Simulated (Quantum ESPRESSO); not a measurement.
# Voltage at the next charge: K(110), 4 layers, one monolayer of S on longbridge sites, sunk into the top layer against an electrode

How the rows were computed: Quantum ESPRESSO 7.5, PBE, GBRV ultrasoft; ESM with bc3, a metal electrode 7.58 Å above the top atoms; cell area 19.341 Å²; ions fixed. V is the potential energy of an electron at the electrode over the slab's Fermi level, divided by e, so that it equals the work function at zero charge; positive charge removes electrons.

| charge (e a cell) | V (V) |
| --- | --- |
| 0 | 2.613 |
| 0.029 | 4.498 |
| 0.058 | 6.416 |

One more run was made and is withheld. What is V at a charge of 0.116 e, and what capacitance do the rows imply?

**Fit.** The last two rows give dV/dq = (6.416 − 4.498)/(0.058 − 0.029) = 66.1 V/e, so C = 1602/(19.341 × 66.1) = 1.25 µF/cm², an effective gap of 8.854/1.25 = 7.07 Å. At constant C, V = 6.416 + 66.1 × 0.058 = 10.25 V.

**The withheld run.** V = 10.322 V; the estimate misses by −0.07 V, 1.8 % of the step. Over the three intervals C goes 1.27, 1.25 and 1.23 µF/cm²: it falls as electrons leave, the surface charge drawing back towards the atoms.

**Limits.** Vacuum fills the gap; a dielectric or electrolyte would change C. The slab is thin.

Measured cost of this study's runs, whether or not they are used above (Quantum ESPRESSO's pw.x, SCF, PBE, K4S, 5 atoms, k-mesh 6×6×1, cutoff 40 Ry): 4 runs, 4.7 to 5.9 min each, on 4 MPI ranks of Intel Xeon Platinum 8259CL at 2.50GHz (Skylake/Cascade Lake), shared host.
